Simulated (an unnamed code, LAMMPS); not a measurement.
# Elastic response of Ga2O3 with crystalline order left by the classical run (95 atoms), part 2 of 3

Aim: relax Ga2O3 with crystalline order left by the classical run (95 atoms), then change its volume and shape to read moduli from the stress.

unnamed code; Kohn-Sham DFT, PBE, PAW (set soft_2), plane waves.

The cell: 38 Ga and 57 O. The quench rate of 50 K/ps is orders of magnitude faster than experiment. The network of bonds at the start is that of the classical potential that made the cell. The Brillouin zone is sampled at Γ only.

So far. Step 2 (Single point at the start): The r.m.s. force at the start is 0.33 eV/Å. Step 3 (Cell and atoms relaxed): The relaxation converged after 26 steps, with a largest force component of 0.034 eV/Å.

### 4. Single point at the relaxed geometry

One more single point at the end of the walk gives the fuller output and checks the residual forces.

input.yaml reads:

```yaml
crystal:
  lattice:
    - [10.47468, -0.3638, 0.41402]
    - [-0.3638, 9.99099, -0.05236]
    - [0.41402, -0.05236, 10.14884]
  atoms:
    - { symbol: Ga, position: [0.86393, 0.15001, 0.8491] }
    - { symbol: Ga, position: [0.06515, 0.98086, 0.77046] }
    - { symbol: Ga, position: [0.71725, 0.31294, 0.12039] }
    - { symbol: Ga, position: [0.91818, 0.96377, 0.23967] }
    - { symbol: Ga, position: [0.57816, 0.79128, 0.78449] }
    - { symbol: Ga, position: [0.19396, 0.21705, 0.28977] }
    [... 83 atom lines left out ...]
    - { symbol: O, position: [0.39404, 0.42836, 0.06719] }
    - { symbol: O, position: [0.29964, 0.18275, 0.9399] }
    - { symbol: O, position: [0.40558, 0.70458, 0.84874] }
    - { symbol: O, position: [0.91027, 0.63215, 0.04017] }
    - { symbol: O, position: [0.48429, 0.06291, 0.43277] }
    - { symbol: O, position: [0.36738, 0.19839, 0.27555] }
kpoints:
  mp_grid: { grid: [1, 1, 1] }
hamiltonian:
  xc: pbe
scf:
  occupations: { method: fixed }
output:
  forces: true
  stress: true
  populations: true
  dos:
    method: { smearing: { sigma: 0.08 } }
    de: 0.1
    projected: { site_lists: { Ga: [Ga], O: [O] } }
  eigenvalues: true
  write_density: true
  write_potential: true
  volumetric_format: npy
  elf: true
```

The run is started by

```bash
> dft run input.yaml --threads 4 --pin off --max-ram 12288MiB --backend cpu --events-out ev --progress --plain --runs-dir out
```

Numbers of over 12 decimals in the logs are rounded to 6 here.

What it wrote:

```text
[...]
Crystal: 95 atoms, lattice volume = 1059.032 Å³
Basis set: ecut = 420 eV, 20689 PW (Γ), exchange–correlation on 144×144×144 points (8 copies of the dense FFT grid, shifted against one another)
Bands: 513, of which v1, the nominal top of the filled ones, is band 418 counted from 1 (417 counted from 0)
Symmetry: 1 space group operations
[...]
k-points: 1
[...]
SCF iter   1: F=—  HF=-176121.213978 eV  |F-HF|=—  |Δ(HF+E_count)|=         —  Δρ=2.13e-3  dr2=6.14e-2  ethr=1.77e-3  ⟨swp⟩=5.0  Hψ=1524  notcnv=0  defer=91
[...]
SCF iter   9: F=-176121.213322 eV  HF=-176121.213322 eV  |F-HF|=6.98e-10  |Δ(HF+E_count)|=   1.59e-7  Δρ=1.87e-6  dr2=3.48e-8  ethr=1.20e-11  ⟨swp⟩=16.0  Hψ=3908  notcnv=0
SCF 1 converged in 9 iterations: F = -176121.213322 eV  dr2 = 3.48e-8
[...]
SCF converged after 9 iterations
Free energy (F): -176121.213322 eV
[...]
Internal energy: -176121.213322 eV  (E = F + TS)
E sigma→0 (E₀):  -176121.213322 eV
Fermi energy:    7.481188 eV
[...]
--- Forces (eV/Å), atoms counted from 1 ---
  atom   1  Ga     0.01435223    -0.00164527    -0.01424220
  atom   2  Ga     0.01803567     0.01115623    -0.00376606
  atom   3  Ga     0.01607443     0.00389163    -0.00724618
  atom   4  Ga    -0.00842447    -0.00864142     0.00333813
  atom   5  Ga     0.00568581    -0.00955618     0.00641240
  atom   6  Ga    -0.00636064     0.01401139    -0.01446713
  atom   7  Ga     0.00712479     0.00406256    -0.00674541
  atom   8  Ga    -0.01076277    -0.00821153     0.00288998
  atom   9  Ga    -0.01366679     0.00768990    -0.00395236
  atom  10  Ga    -0.00165409    -0.01597750     0.00983407
  atom  11  Ga    -0.00661674     0.00494665     0.01815795
  atom  12  Ga     0.01701502    -0.00856728     0.00857051
  atom  13  Ga     0.01422607    -0.00356119    -0.00366850
  atom  14  Ga     0.00444478    -0.00521443     0.00169709
[...]
atom  94  O      0.02390252     0.00229187     0.01100887
  atom  95  O     -0.00012539     0.01387094    -0.00518597
  max |Σ_I F_I| component: 1.49e-5 eV/Å
--- Stress (GPa, compression-positive) ---
       -0.027578      -0.019014       0.014630
       -0.019014      -0.000237      -0.014963
        0.014630      -0.014963       0.014539
  P = ⅓ Tr σ = -0.0044 GPa (-0.044 kbar)
--- Band table (eV) ---
[...]
--- Löwdin populations: 95 sites ---
  site symbol       q [e]
     0     Ga     11.9640
     1     Ga     12.0193
     2     Ga     11.9746
[...]
94      O      6.6275
  spilling = 0.003133 (of n_electrons = 836.000000)
```

It took 42 s on 4 threads of Intel Xeon at 2.80GHz (Skylake/Cascade Lake), shared host; peak memory 1.7 GiB; 2.3 min of CPU time.

Numbers from this run:

| Property | Result |
| --- | --- |
| free energy | -176121.2133 eV |
| free energy per atom | -1853.9075 eV/atom |
| SCF cycles | 9 |
| pressure | -0.004425 GPa |
| r.m.s. force component | 0.00983 eV/Å |
| longest force | 0.03511 eV/Å |
| Fermi energy | 7.481 eV |
| gap (highest filled to lowest empty level) | 1.681 eV |
| spilling of the projection | 0.003133 |

Löwdin charges by element and coordination (they lack the spilled electrons, 0.028 e an atom on average):

```
element  coordination  atoms  mean charge (e)  spread   least    most
     Ga           all     38             1.03  0.0213   0.979    1.07
     Ga             4     11             1.05  0.0115    1.03    1.07
     Ga             5     16             1.04  0.0117    1.02    1.06
     Ga             6     11             1.01  0.0161   0.979    1.03
      O           all     57           -0.643  0.0126  -0.686  -0.613
      O             3     38           -0.646  0.0112  -0.686  -0.627
      O             4     19           -0.635  0.0116  -0.654  -0.613
```

States in the cell by windows of 1 eV, zero at the Fermi level; the larger projections on atomic orbitals stand beside the total:

```
from (eV)  to (eV)  total   O p  Ga p   O s   Ga d
      -18      -17   75.6   0.3  10.8  54.6    6.9
      -17      -16   17.5   0.1   2.2  13.0    2.0
      -16      -14    0.0   0.0   0.0   0.0    0.0
      -14      -13  142.3   2.8   0.3   0.4  138.5
      -13      -12  227.2   2.7   1.6   5.3  216.9
      -12      -11   10.6   0.1   0.2   1.4    8.8
      -11       -8    0.0   0.0   0.0   0.0    0.0
       -8       -7    0.4   0.2   0.0   0.0    0.0
       -7       -6   29.6  18.0   1.5   0.6    0.5
       -6       -5   28.9  18.1   1.9   1.5    0.5
       -5       -4   39.8  27.7   6.3   1.6    0.7
       -4       -3   47.6  36.7   7.5   1.1    0.8
       -3       -2   58.0  48.5   6.6   0.9    1.0
       -2       -1   67.1  60.6   3.5   0.8    1.1
       -1        0   69.6  66.6   0.9   0.3    1.0
        0        1    0.9   0.9   0.0   0.0    0.0
        1        2    2.0   0.1   0.0   0.6    0.0
        2        4    0.0   0.0   0.0   0.0    0.0
        4        5   13.4   3.6   2.3   2.4    0.0
```

The curve was stored every 0.100 eV, coarse against its broadening of 0.08 eV, so these counts are rough.

With fixed occupations the program's Fermi level is the highest filled level; weight inside the gap is the broadening of levels at its edges.

Between -19 and -18 eV lie 21 more states.

The levels nearest the highest filled one (over half full), pooled over k-points and spins:

```
level less the highest filled one (eV)  occupation
                                -0.238           2
                                -0.213           2
                                -0.187           2
                                -0.131           2
                                -0.097           2
                                     0           2
                                  1.68           0
                                  4.20           0
                                  4.26           0
                                  4.30           0
                                  4.44           0
                                  4.49           0
```

ELF in the ac plane at fractional y = 0.622, with atoms of Ga and O within 0.2 Å of it. It is the smooth field of the valence electrons, not physical close to the nuclei.

Ten even steps from '0' (0.01) to '9' (0.83), each cell a mean:
```
10002343100000000012210048985
10012100003542000134321001222
12245410037985100134321111000
14799851038997200013221145420
15977972015774100001111378841
14998961001221012210001478731
11478631111000258873000145321
12111113677511598997200001111
67631027989931597697211100013
99972038956951389984211110016
99973016999840147741001110016
68752002565321001211000210003
12210000121111000011101210000
21100132210001100023432100012
86311588520011100058997410268
89612898962111100179779621489
58822886883110000179889521388
99821699973000000037886210159
77410145641012211001332100025
22101211100024432100001110121
00025775200035543100000123442
31148999620013543100100268987
42138999720001221000000388579
31114898510000000000000289888
```
Columns run along a (10.5 Å), rows up along c (10.2 Å). Atoms in or near the plane, at fractional coordinates: Ga at (0.38, 0.42), Ga at (0.72, 0.52), O at (0.58, 0.64), O at (0.72, 0.33), O at (0.01, 0.31), O at (0.14, 0.79), O at (0.25, 0.31), O at (0.33, 0.60), O at (0.91, 0.04).

Valence density in the ac plane at fractional y = 0.622, with atoms of Ga and O within 0.2 Å of it. It is the smooth field of the valence electrons, not physical close to the nuclei.

Ten steps, logarithmic in the rise over the least value, from '0' (0 e/Å³) to '9' (32 e/Å³), each cell a mean:
```
37852110000000000000100012322
26741000000000000011211000001
12222100001110000012221000000
01344310001221000001111011100
01356420000111000000000112210
01355420000000000000000012211
11123210000000012210000011111
11101001222100135531000000112
22210002455310146642100000011
34310002566410124432221000001
23310001354310001123785100001
12110000122210000014896200000
00000000125631000002564100000
00000000148962000001221000000
22100122237852000012442100012
54211245422321000014664100124
65311356531000000013554211135
54211244420000000001232256324
21100112100000110000011378621
00000110000001221000000256410
00001221000001221000000012210
00012443100001111000000023432
11112453100000000000000025653
24432232100000000000000024653
```
Columns run along a (10.5 Å), rows up along c (10.2 Å). Atoms in or near the plane, at fractional coordinates: Ga at (0.38, 0.42), Ga at (0.72, 0.52), O at (0.58, 0.64), O at (0.72, 0.33), O at (0.01, 0.31), O at (0.14, 0.79), O at (0.25, 0.31), O at (0.33, 0.60), O at (0.91, 0.04).

The highest filled and lowest empty levels differ by 1.68 eV (at Γ alone); a semilocal functional tends to put such gaps too low. In a disordered cell it changes from sample to sample, and tail or defect levels can set it. Mean Löwdin charges: Ga +1.03, O -0.64 e (they miss 0.31 % of the electrons, so they add up to more than the cell's charge).

### 5. Volume -3 %

The relaxed cell is scaled evenly and the atoms are relaxed again; the stress at the end gives one point of P(V).

input.yaml, the sections that differ from step 4:

```yaml
crystal:
  lattice:
    - [10.36887, -0.36013, 0.40984]
    - [-0.36013, 9.89006, -0.05183]
    - [0.40984, -0.05183, 10.04632]
  atoms:
    [... the 95 atom lines of step 4 ...]
output:
  forces: true
  eigenvalues: true
  stress: true
relax:
  f_tol: 0.05
  max_steps: 70
# kpoints, hamiltonian, scf: as in step 4
```

What it wrote:

```text
Warning: output.stress: scf.convergence.dr2_threshold = 1e-7 eV (the SCF's general default) is looser than the 9.5e-9 eV advised for a printed stress (1e-10 eV for each atom of the cell: 95). What an SCF threshold leaves in a stress goes as its square root, and in the free energy as the threshold itself, and one threshold admits the most on a small cell: [...]
[...]
Crystal: 95 atoms, lattice volume = 1027.261 Å³
Basis set: ecut = 420 eV, 20097 PW (Γ), exchange–correlation on 144×144×144 points (8 copies of the dense FFT grid, shifted against one another)
Bands: 513, of which v1, the nominal top of the filled ones, is band 418 counted from 1 (417 counted from 0)
Symmetry: 1 space group operations
[...]
k-points: 1
[...]
SCF iter   1: F=—  HF=-176120.669900 eV  |F-HF|=—  |Δ(HF+E_count)|=         —  Δρ=2.16e-3  dr2=6.26e-2  ethr=1.77e-3  ⟨swp⟩=5.0  Hψ=1535  notcnv=0  defer=91
[...]
SCF iter   5: F=—  HF=-176120.667697 eV  |F-HF|=—  |Δ(HF+E_count)|=   4.81e-5  Δρ=1.02e-4  dr2=8.84e-5  ethr=2.97e-8  ⟨swp⟩=2.0  Hψ=832  notcnv=0  defer=93
SCF iter   6: F=-176120.667699 eV  HF=-176120.667698 eV  |F-HF|=1.53e-6  |Δ(HF+E_count)|=   3.36e-7  Δρ=2.26e-5  dr2=5.00e-6  ethr=7.48e-9  ⟨swp⟩=11.0  Hψ=2324  notcnv=0
SCF 1 converged in 6 iterations: F = -176120.667699 eV  dr2 = 5.00e-6
[...]
relax step   1: F+E_penalty+E_count = -176120.66769913 eV  Δ(F+E_penalty+E_count) = +0.000e0 eV  max|allowed force component| = 3.136e-1 eV/Å  Δτ_max = 0.0000 Å  (6 SCF iters, dr2 threshold 6.25e-5 eV, accepted)
[...]
relax step   2: F+E_penalty+E_count = -176120.75565348 eV  Δ(F+E_penalty+E_count) = -8.795e-2 eV  max|allowed force component| = 1.846e-1 eV/Å  Δτ_max = 0.0236 Å  (6 SCF iters, dr2 threshold 6.15e-6 eV, accepted)
[...]
relax step   3: F+E_penalty+E_count = -176120.82075645 eV  Δ(F+E_penalty+E_count) = -6.510e-2 eV  max|allowed force component| = 9.701e-2 eV/Å  Δτ_max = 0.0391 Å  (9 SCF iters, accepted)
relax step   4: F+E_penalty+E_count = -176120.86966935 eV  Δ(F+E_penalty+E_count) = -4.891e-2 eV  max|allowed force component| = 1.421e-1 eV/Å  Δτ_max = 0.2000 Å  (8 SCF iters, dr2 threshold 2.60e-6 eV, accepted)
relax step   5: F+E_penalty+E_count = -176120.88160860 eV  Δ(F+E_penalty+E_count) = -1.194e-2 eV  max|allowed force component| = 5.912e-2 eV/Å  Δτ_max = 0.0592 Å  (7 SCF iters, dr2 threshold 5.57e-6 eV, accepted)
[...]
relax step   6: F+E_penalty+E_count = -176120.88530807 eV  Δ(F+E_penalty+E_count) = -3.699e-3 eV  max|allowed force component| = 1.548e-2 eV/Å  Δτ_max = 0.0381 Å  (8 SCF iters, accepted)
SCF converged after 8 iterations
Free energy (F): -176120.885308 eV
[...]
Internal energy: -176120.885308 eV  (E = F + TS)
E sigma→0 (E₀):  -176120.885308 eV
Fermi energy:    7.889206 eV
[...]
Σ components = -176120.885308   (vs F -176120.885308, Δ=0.00e0)
--- Forces (eV/Å), atoms counted from 1 ---
  atom   1  Ga     0.01217476    -0.00916345     0.00377258
  atom   2  Ga    -0.00072273    -0.00566647    -0.00488688
  atom   3  Ga     0.00096670     0.00314002     0.00829198
  atom   4  Ga     0.00157343     0.00007846    -0.00024004
[...]
atom  95  O     -0.00119758    -0.00781864    -0.00189240
  max |Σ_I F_I| component: 5.56e-5 eV/Å
--- Stress (GPa, compression-positive) ---
        3.553911       0.014907      -0.247964
        0.014907       2.767626       0.338652
       -0.247964       0.338652       3.867401
  P = ⅓ Tr σ = 3.3963 GPa (33.963 kbar)
--- Band table (eV) ---
[...]
--- Relaxed structure (6 steps of the walk, 6 accepted, 0 SCFs on fresh bases) ---
  F+E_penalty+E_count = -176120.88530807 eV   max|allowed force component| = 1.548e-2 eV/Å
  atoms:
    - { symbol: Ga, position: [0.867805, 0.155279, 0.851770] }
    - { symbol: Ga, position: [0.072856, 0.980239, 0.773238] }
    - { symbol: Ga, position: [0.719277, 0.313483, 0.121330] }
    - { symbol: Ga, position: [0.924269, 0.971656, 0.232950] }
[...]
- { symbol: O, position: [0.366053, 0.200117, 0.272263] }
```

Elapsed: 2.4 min, on 4 threads; peak memory 1.7 GiB; 8.4 min of CPU time.

The program notes that the SCF threshold is loose for the stress.

The relaxation converged after 6 steps, 0.218 eV below its start, with a largest force component of 0.015 eV/Å.

Volume -3 %: the energy stands 0.328 eV above that of the reference, at a pressure of 3.40 GPa.

### 6. Volume +3 %

The relaxed cell is scaled to another volume.

Input and log are left out; they have the form of those shown for this kind of step.

The job ended after 2.5 min (4 threads of Intel Xeon at 2.80GHz (Skylake/Cascade Lake), shared host; peak memory 1.8 GiB; 8.8 min of CPU time).

The relaxation converged after 6 steps, 0.183 eV below its start, with a largest force component of 0.022 eV/Å.

Volume +3 %: the energy stands 0.312 eV above that of the reference, at a pressure of -3.07 GPa.

### 7. Volume -6 %

The relaxed cell is scaled to another volume.

Input and log are left out; they have the form of those shown for this kind of step.

Run time: 4.8 min. Hardware: 4 threads of Intel Xeon at 2.80GHz (Skylake/Cascade Lake), shared host; peak memory 1.7 GiB; 16 min of CPU time.

The relaxation converged after 12 steps, 0.934 eV below its start, with a largest force component of 0.018 eV/Å.

Volume -6 %: the energy stands 1.40 eV above that of the reference, at a pressure of 8.06 GPa.

[end of part 2 of 3]

[Logs are printed without paths, hosts, clocks, repeated set-up lines and the standing remarks that a program may print on its own settings, such as how far it seeks lower states.]

[Hosts, paths, dates, database ids (printed as entryN), source tags and the programs' standing remarks are cut or masked in the printed files.]
